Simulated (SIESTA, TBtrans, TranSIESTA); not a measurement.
# Green-function transport: Pb chain with one bond drawn out by 0.3 Å, first of a series

How does the conductance change along a series of junctions, the first being Pb chain with one bond drawn out by 0.3 Å? The current runs along the third cell vector; the first and last atoms are layers of the leads.

Program: SIESTA 5.4.2, TranSIESTA 5.4.2 and TBtrans 5.4.2. Level of theory: PBE, numerical atomic orbitals (DZP), PseudoDojo norm-conserving files converted to PSML; Green functions with half-infinite leads, in the first sound run; inputs show where later runs differ. Results are calculated unless marked as measured.

## Step 1: Starting point

The cell holds 10 atoms: 10 Pb. Its edges and angles: a = 9.000 Å, b = 9.000 Å, c = 29.300 Å, α = 90.0°, β = 90.0°, γ = 90.0°. Regions: left electrode layer, 3 atoms (3 Pb); scattering region, 4 atoms (4 Pb); right electrode layer, 3 atoms (3 Pb). Vacuum lies along a and b. The structure's axis is c.

As a file:

```xyz
10
Lattice="9.0000 0.0000 0.0000 0.0000 9.0000 0.0000 0.0000 0.0000 29.3000" Properties=species:S:1:pos:R:3
Pb    4.5000    4.5000    1.4500
Pb    4.5000    4.5000    4.3500
Pb    4.5000    4.5000    7.2500
Pb    4.5000    4.5000   10.1500
Pb    4.5000    4.5000   13.0500
Pb    4.5000    4.5000   16.2500
Pb    4.5000    4.5000   19.1500
Pb    4.5000    4.5000   22.0500
Pb    4.5000    4.5000   24.9500
Pb    4.5000    4.5000   27.8500
```

## Step 2: Bulk run of the lead

First the electrode alone: a periodic run of one principal layer, saved for the self-energies. Its Fermi level is the reference for all that follows.

Input file ELEC.fdf:

```
SystemLabel ELEC
NumberOfAtoms 3
NumberOfSpecies 1
%block ChemicalSpeciesLabel
  1 82 Pb
%endblock ChemicalSpeciesLabel
LatticeConstant 1.0 Ang
%block LatticeVectors
  9.000000 0.000000 0.000000
  0.000000 9.000000 0.000000
  0.000000 0.000000 8.700000
%endblock LatticeVectors
AtomicCoordinatesFormat Ang
%block AtomicCoordinatesAndAtomicSpecies
  4.500000 4.500000 1.450000 1
  4.500000 4.500000 4.350000 1
  4.500000 4.500000 7.250000 1
%endblock AtomicCoordinatesAndAtomicSpecies
XC.Functional GGA
XC.Authors PBE
PAO.BasisSize DZP
PAO.EnergyShift 0.01 Ry
PAO.SplitNorm 0.15
Mesh.Cutoff 250 Ry
ElectronicTemperature 300 K
Spin non-polarized
MaxSCFIterations 200
SCF.MustConverge true
SCF.DM.Tolerance 0.0001
SCF.H.Tolerance 0.001 eV
SCF.Mixer.Method Pulay
SCF.Mixer.Weight 0.1
SCF.Mixer.History 10
WriteMullikenPop 1
%block kgrid.MonkhorstPack
  1 0 0 0.0
  0 1 0 0.0
  0 0 36 0.0
%endblock kgrid.MonkhorstPack
Diag.ParallelOverK true
TS.HS.Save true
TS.DE.Save true
```

On the command line:

```sh
$ OMP_NUM_THREADS=1 mpirun -n 4 siesta ELEC.fdf > s0.lead.out
```

What it wrote:

```text
[set-up: chosen lines alone; mixer, timer, moment and ruler lines and repeats of a warning are left out throughout]
                           *  WELCOME TO SIESTA  *
reinit: Reading from file ELEC.fdf
reinit: System Label: ELEC
Semicore shell(s) with 10 electrons included in the valence for Pb
%block PAO.Basis                 # Define Basis set
# WARNING: This information might be incomplete!
Pb                    4                    # Species label, number of l-shells
 n=6   0   2                         # n, l, Nzeta
   5.458      3.944
   1.000      1.000
 n=6   1   2                         # n, l, Nzeta
   7.641      5.652
   1.000      1.000
 n=5   2   1                         # n, l, Nzeta
   3.677
   1.000
 n=6   2   1                         # n, l, Nzeta
   7.641
   1.000
%endblock PAO.Basis
siesta: System type = chain
initatomlists: Number of atoms, orbitals, and projectors:      3    54    54
redata: Spin configuration                          = none
redata: Mesh Cutoff                                 =   250.0000 Ry
redata: Max. number of SCF Iter                     =      200
Total number of electrons:    42.000000
siesta: k-grid: Number of k-points = 19
Attempting to read DM from file... Failed...
InitMesh: MESH = 90 x 90 x 90 = 729000
InitMesh: Mesh cutoff (required, used) =   250.000   276.377 Ry
[...]
iscf     Eharris(eV)        E_KS(eV)     FreeEng(eV)     dDmax    Ef(eV) dHmax(eV)
   scf:    1    -5741.316204    -5737.945957    -5737.954930  0.718341 -3.265442  2.943987
   scf:    2    -5738.110273    -5738.029386    -5738.037840  0.018169 -3.353692  2.481480
   scf:    3    -5738.358794    -5738.216237    -5738.225221  0.073739 -3.775701  0.291078
   scf:    4    -5738.214826    -5738.216890    -5738.225901  0.017160 -3.863262  0.269576
   scf:    5    -5738.221928    -5738.219925    -5738.228776  0.011928 -3.773625  0.030589
   scf:    6    -5738.219994    -5738.219960    -5738.228788  0.000506 -3.770495  0.017096
   scf:    7    -5738.219861    -5738.219912    -5738.228803  0.000382 -3.770528  0.003765
mix: Pulay -- inversion failed, > SVD [rank/size] 4 / 6
   scf:    8    -5738.219918    -5738.219915    -5738.228803  0.000028 -3.770311  0.003346
   scf:    9    -5738.219918    -5738.219917    -5738.228803  0.000019 -3.770215  0.002976
   scf:   10    -5738.219919    -5738.219918    -5738.228803  0.000016 -3.770130  0.002651
   scf:   11    -5738.219920    -5738.219919    -5738.228803  0.000015 -3.770054  0.002362
   scf:   12    -5738.219922    -5738.219920    -5738.228803  0.000026 -3.769890  0.001617
   scf:   13    -5738.219936    -5738.219928    -5738.228804  0.000099 -3.769432  0.000070
SCF Convergence by DM+H criterion
max |DM_out - DM_in|         :     0.0000985826
max |H_out - H_in|      (eV) :     0.0000701263
SCF cycle converged after 13 iterations
[...]
siesta: E_KS(eV) =            -5738.2199
[...]
Max    0.000000    constrained
[...]
siesta: Final energy (eV):
siesta:  Band Struct. =    -713.163241
siesta:       Kinetic =    2818.244901
siesta:       Hartree =    3540.472499
siesta:         Edftu =       0.000000
siesta:       Eso     =       0.000000
siesta:    Ext. field =       0.000000
siesta:         Exch. =   -1526.849156
siesta:         Corr. =    -102.103970
siesta:     Bulk bias =       0.000000
siesta:   Exch.-corr. =   -1628.953126
siesta:  Ion-electron =   -9689.239800
siesta:       Ion-ion =    -778.744402
siesta:       Ekinion =       0.000000
siesta: D3 dispersion =       0.000000
siesta:         Total =   -5738.219928
siesta:         Fermi =      -3.769432
[...]
WARNING: BASIS_ENTHALPY and BASIS_HARRIS_ENTHALPY files are deprecated. They will be removed in future releases.
[...]
Mulliken Atomic Populations:
Atom #   charge [q] valence [e]  Species
     1    -0.000000   14.000000  Pb
     2     0.000000   14.000000  Pb
     3     0.000000   14.000000  Pb
--------------------
 Total     0.000000
[...]
Job completed
Job completed
```

Run time: 3.5 s. Hardware: 4 MPI ranks of Arm Neoverse V2, shared host; peak memory 0.72 GiB.

Numbers from this step:

```yaml
free_energy: -5738.2288 eV
fermi_energy: -3.769 eV
orbitals: 54
largest_coupling_past_the_next_principal_layer: 0 eV
```

SIESTA lists orbital radii in bohr. The longest on the lead's atoms, 7.64 bohr, is 4.04 Å, so two such orbitals overlap up to 8.09 Å; the nearest atoms of layers two apart are 11.60 Å apart. The projectors of the pseudopotentials let the Hamiltonian reach a little farther than the overlap.

A principal layer may touch only the next one. The stored Hamiltonian has no element past the next layer.

## Step 3: Self-consistent junction, 0 V, case stretch 0.3 Å

This step: PBE, numerical atomic orbitals (DZP), PseudoDojo norm-conserving files converted to PSML; open system by non-equilibrium Green functions (TranSIESTA 5.4.2).

The scattering region is made self-consistent with the leads attached; the density comes from a contour in the complex plane, and the charge is free to flow in or out.

Input file DEV.fdf:

```
SystemLabel DEV
NumberOfAtoms 10
NumberOfSpecies 1
%block ChemicalSpeciesLabel
  1 82 Pb
%endblock ChemicalSpeciesLabel
LatticeConstant 1.0 Ang
%block LatticeVectors
  9.000000 0.000000 0.000000
  0.000000 9.000000 0.000000
  0.000000 0.000000 29.300000
%endblock LatticeVectors
AtomicCoordinatesFormat Ang
%block AtomicCoordinatesAndAtomicSpecies
  4.500000 4.500000 1.450000 1
  4.500000 4.500000 4.350000 1
  4.500000 4.500000 7.250000 1
  4.500000 4.500000 10.150000 1
  4.500000 4.500000 13.050000 1
  4.500000 4.500000 16.250000 1
  4.500000 4.500000 19.150000 1
  4.500000 4.500000 22.050000 1
  4.500000 4.500000 24.950000 1
  4.500000 4.500000 27.850000 1
%endblock AtomicCoordinatesAndAtomicSpecies
XC.Functional GGA
XC.Authors PBE
PAO.BasisSize DZP
PAO.EnergyShift 0.01 Ry
PAO.SplitNorm 0.15
Mesh.Cutoff 250 Ry
ElectronicTemperature 300 K
Spin non-polarized
MaxSCFIterations 200
SCF.MustConverge true
SCF.DM.Tolerance 0.002
SCF.H.Tolerance 0.03 eV
TS.SCF.DM.Tolerance 0.0001
TS.SCF.H.Tolerance 2.205e-04 Ry
SCF.Mixer.Method Pulay
SCF.Mixer.Weight 0.1
SCF.Mixer.History 10
WriteMullikenPop 1
%block kgrid.MonkhorstPack
  1 0 0 0.0
  0 1 0 0.0
  0 0 6 0.0
%endblock kgrid.MonkhorstPack
%block TS.Elecs
  Left
  Right
%endblock TS.Elecs
%block TS.Elec.Left
  HS ELEC.TSHS
  DM-init bulk
  chemical-potential Left
  semi-inf-direction -A3
  electrode-position 1
  bulk true
  Eta 0.0001 eV
  Out-of-core true
  tbt.Out-of-core false
%endblock TS.Elec.Left
%block TS.Elec.Right
  HS ELEC.TSHS
  DM-init bulk
  chemical-potential Right
  semi-inf-direction +A3
  electrode-position end -1
  bulk true
  Eta 0.0001 eV
  Out-of-core true
  tbt.Out-of-core false
%endblock TS.Elec.Right
%block TS.ChemPots
  Left
  Right
%endblock TS.ChemPots
%block TS.ChemPot.Left
  mu V/2
  contour.eq
    begin
      C-Left
      T-Left
    end
%endblock TS.ChemPot.Left
%block TS.Contour.C-Left
  part circle
  from -40.0 eV + V/2 to -10 kT + V/2
  points 25
  method g-legendre
%endblock TS.Contour.C-Left
%block TS.Contour.T-Left
  part tail
  from prev to inf
  points 10
  method g-fermi
%endblock TS.Contour.T-Left
%block TS.ChemPot.Right
  mu -V/2
  contour.eq
    begin
      C-Right
      T-Right
    end
%endblock TS.ChemPot.Right
%block TS.Contour.C-Right
  part circle
  from -40.0 eV - V/2 to -10 kT - V/2
  points 25
  method g-legendre
%endblock TS.Contour.C-Right
%block TS.Contour.T-Right
  part tail
  from prev to inf
  points 10
  method g-fermi
%endblock TS.Contour.T-Right
TS.Elecs.Neglect.Principal true
TS.Contours.Eq.Pole 2.5 eV
%block TS.Contours.nEq
  neq
%endblock TS.Contours.nEq
%block TS.Contour.nEq.neq
  part line
  from -|V|/2 - 5 kT to |V|/2 + 5 kT
  delta 0.02 eV
  method mid-rule
%endblock TS.Contour.nEq.neq
SaveElectrostaticPotential true
DM.UseSaveDM true
SolutionMethod transiesta
TS.Voltage 0 eV
TS.SCF.dQ.Converge false
TS.Contours.nEq.Eta 0.005 eV
```

On the command line:

```sh
$ OMP_NUM_THREADS=1 mpirun -n 4 siesta DEV.fdf > s0.scf0.out
```

What it wrote:

```text
[set-up: chosen lines alone; mixer, timer, moment and ruler lines and repeats of a warning are left out throughout]
                           *  WELCOME TO SIESTA  *
reinit: Reading from file DEV.fdf
reinit: System Label: DEV
Semicore shell(s) with 10 electrons included in the valence for Pb
# WARNING: This information might be incomplete!
siesta: System type = chain
initatomlists: Number of atoms, orbitals, and projectors:     10   180   180
redata: Spin configuration                          = none
redata: Mesh Cutoff                                 =   250.0000 Ry
redata: Max. number of SCF Iter                     =      200
Total number of electrons:   140.000000
siesta: k-grid: Number of k-points = 4
ts: Voltage                                         =    0.0000 Volts
ts: Electronic temperature                          =  300.000000 K
ts: Solution method                                 =    BTD
ts:           >> Electrodes <<
ts: >> Left
ts:   Semi-infinite direction for electrode         = negative wrt. E3
ts:   Chemical shift                                =    0.000000 eV
ts:   Electronic temperature                        =  300.000000 K
ts:   Bulk H, S in electrode region                 =    T
ts: >> Right
ts:   Semi-infinite direction for electrode         = positive wrt. E3
ts:   Chemical shift                                =    0.000000 eV
ts:   Electronic temperature                        =  300.000000 K
ts:   Bulk H, S in electrode region                 =    T
ts:            >> Residual contour <<
ts:    Number of poles                              =   16
ts:          >> Equilibrium contour <<
 Left principal cell is perfect!
 Right principal cell is perfect!
Attempting to read DM, EDM from TSDE file... Failed...
Attempting to read DM from file... Failed...
transiesta: Initialization run using siesta
InitMesh: MESH = 90 x 90 x 288 = 2332800
InitMesh: Mesh cutoff (required, used) =   250.000   267.025 Ry
[...]
iscf     Eharris(eV)        E_KS(eV)     FreeEng(eV)     dDmax    Ef(eV) dHmax(eV)
   scf:    1   -19137.582204   -19126.158016   -19126.197984  0.723276 -3.249588  5.072890
   scf:    2   -19125.878716   -19126.371015   -19126.411214  0.053833 -3.405014  2.870571
   scf:    3   -19125.517361   -19126.499655   -19126.537235  0.071518 -3.375633  5.369682
   scf:    4   -19127.510508   -19127.047359   -19127.074887  0.052150 -3.620819  3.098279
   scf:    5   -19127.397829   -19127.303732   -19127.330316  0.037199 -3.822156  0.399238
   scf:    6   -19127.325717   -19127.317265   -19127.344049  0.012178 -3.875592  0.090885
   scf:    7   -19127.316781   -19127.317460   -19127.344290  0.004084 -3.862005  0.148718
   scf:    8   -19127.300383   -19127.313001   -19127.339806  0.006906 -3.870395  0.296810
   scf:    9   -19127.320856   -19127.318556   -19127.345405  0.005129 -3.847618  0.052966
   scf:   10   -19127.318790   -19127.318704   -19127.345572  0.001126 -3.843342  0.030768
   scf:   11   -19127.318744   -19127.318739   -19127.345611  0.000400 -3.842821  0.002687
SCF Convergence by DM+H criterion
max |DM_out - DM_in|         :     0.0003998508
max |H_out - H_in|      (eV) :     0.0026872461
SCF cycle converged after 11 iterations
[...]
*  WELCOME TO TRANSIESTA  *
[...]
transiesta: Initializing bulk DM in electrodes.
[...]
transiesta: Charge distribution, target =    140.00000
Total charge                  [Q]  :    139.99183
Device                        [D]  :     55.08999
Left                          [E1] :    41.09254
Left                 / device [C1] :     0.90465
Right                         [E2] :    41.09254
Right                / device [C2] :     0.90465
Other                         [O]  :      0.90746
Excess charge                [dQ]  : -8.17437E-03
ts-q:         D        E1        C1        E2        C2         dQ
ts-q:    55.086    41.093     0.908    41.093     0.908 -0.607E-02
[...]
iscf     Eharris(eV)        E_KS(eV)     FreeEng(eV)     dDmax    Ef(eV) dHmax(eV)
ts-scf:    1   -22411.583062   -22411.621792   -22411.621792  0.010802 -3.842821  0.075209
ts-q:    55.102    41.093     0.910    41.093     0.910  0.151E-01
ts-scf:    2   -22411.906917   -22411.764176   -22411.764176  0.003497 -3.842821  0.087492
ts-q:    55.084    41.093     0.909    41.093     0.909 -0.470E-02
ts-scf:    3   -22411.586991   -22411.676740   -22411.676740  0.001568 -3.842821  0.041629
ts-q:    55.084    41.093     0.911    41.093     0.911 -0.119E-02
ts-scf:    4   -22411.802556   -22411.739529   -22411.739529  0.002441 -3.842821  0.025047
ts-q:    55.085    41.093     0.911    41.093     0.911 -0.678E-04
ts-scf:    5   -22411.766667   -22411.753055   -22411.753055  0.001122 -3.842821  0.016740
ts-q:    55.085    41.093     0.911    41.093     0.910 -0.108E-02
ts-scf:    6   -22411.747922   -22411.750544   -22411.750544  0.004161 -3.842821  0.005190
ts-q:    55.085    41.093     0.910    41.093     0.911 -0.103E-02
ts-scf:    7   -22411.751714   -22411.751127   -22411.751127  0.000211 -3.842821  0.005899
ts-q:    55.085    41.093     0.911    41.093     0.911 -0.771E-03
ts-scf:    8   -22411.756372   -22411.753739   -22411.753739  0.000655 -3.842821  0.001304
ts-q:    55.085    41.093     0.911    41.093     0.911 -0.440E-03
ts-scf:    9   -22411.761196   -22411.757453   -22411.757453  0.000189 -3.842821  0.002218
ts-q:    55.085    41.093     0.911    41.093     0.911 -0.987E-03
ts-scf:   10   -22411.741036   -22411.749269   -22411.749269  0.000376 -3.842821  0.001817
ts-q:    55.085    41.093     0.911    41.093     0.911 -0.791E-03
ts-scf:   11   -22411.755395   -22411.752324   -22411.752324  0.000140 -3.842821  0.000348
ts-q:    55.085    41.093     0.911    41.093     0.911 -0.735E-03
ts-scf:   12   -22411.753838   -22411.753078   -22411.753078  0.000032 -3.842821  0.000025
SCF Convergence by DM+H criterion
max |DM_out - DM_in|         :     0.0000320405
max |H_out - H_in|      (eV) :     0.0000245537
     Q(TS) - Q(dev)          :    -0.0007347408
SCF cycle converged after 12 iterations
[...]
siesta: E_KS(eV) =           -19127.2790
[...]
Max    0.592735    constrained
[...]
Max    0.592735    constrained
[...]
transiesta: Charge distribution, target =    140.00000
Total charge                  [Q]  :    139.99927
Device                        [D]  :     55.08540
Left                          [E1] :    41.09254
Left                 / device [C1] :     0.91066
Right                         [E2] :    41.09254
Right                / device [C2] :     0.91066
Other                         [O]  :      0.90746
Excess charge                [dQ]  : -7.34741E-04
[...]
siesta: Final energy (eV):
siesta:  Band Struct. =   -2387.236788
siesta:       Kinetic =    9393.295228
siesta:       Hartree =   11732.552072
siesta:         Edftu =       0.000000
siesta:       Eso     =       0.000000
siesta:    Ext. field =       0.000000
siesta:         Exch. =   -5088.867115
siesta:         Corr. =    -340.181368
siesta:     Bulk bias =       0.000000
siesta:   Exch.-corr. =   -5429.048482
siesta:  Ion-electron =  -32169.667339
siesta:       Ion-ion =   -2654.410492
siesta:       Ekinion =       0.000000
siesta: D3 dispersion =       0.000000
siesta:         Total =  -19127.279014
ts:         E-dN  =       0.000000
ts:     Band Stru =    -962.848584
ts:       Kinetic =    3760.224362
ts:      Ion-elec =  -29821.070538
ts:         Total =  -22411.753078
siesta:         Fermi =      -3.842821
siesta: Atomic forces (eV/Ang):
siesta:      1    0.000000   -0.000000    0.001908
siesta:      2    0.000000    0.000000    0.011347
siesta:      3    0.000000   -0.000000   -0.080885
siesta:      4   -0.000000    0.000000    0.126352
siesta:      5    0.000000   -0.000000    0.592735
siesta:      6   -0.000000    0.000000   -0.592735
siesta:      7   -0.000000   -0.000000   -0.126351
siesta:      8    0.000000    0.000000    0.080885
siesta:      9    0.000000    0.000000   -0.011347
siesta:     10    0.000000    0.000000   -0.001908
siesta: ----------------------------------------
siesta:    Tot    0.000000   -0.000000    0.000000
[...]
WARNING: BASIS_ENTHALPY and BASIS_HARRIS_ENTHALPY files are deprecated. They will be removed in future releases.
[...]
Mulliken Atomic Populations:
Atom #   charge [q] valence [e]  Species
     1    -0.000000   14.000000  Pb
     2    -0.000005   14.000005  Pb
     3    -0.001597   14.001597  Pb
     4    -0.014464   14.014464  Pb
     5     0.016433   13.983567  Pb
     6     0.016433   13.983567  Pb
     7    -0.014464   14.014464  Pb
     8    -0.001597   14.001597  Pb
     9    -0.000005   14.000005  Pb
    10     0.000000   14.000000  Pb
--------------------
 Total     0.000735
[...]
dhscf: Vacuum level (max, mean) =    0.011072   -0.013279 eV
[...]
Job completed
Job completed
```

Run time: 15 s. Hardware: 4 MPI ranks; peak memory 1 GiB.

This step gave:

| Item | Value |
| --- | --- |
| orbitals | 180 |
| excess charge of the open region | -7.35e-4 e |

The open region is not held to a fixed charge; it ends 7.3e-4 electron under neutrality, which is small.

(Part 1 of 5 ends here.)

[Logs are printed without paths, hosts, clocks, repeated set-up lines and the standing remarks that a program may print on its own settings, such as how far it seeks lower states.]

[Hosts, paths, dates, database ids (printed as entryN), source tags and the programs' standing remarks are cut or masked in the printed files.]

[The hand estimate by Mott's formula is printed only where it lies within 25 % of the full integral.]
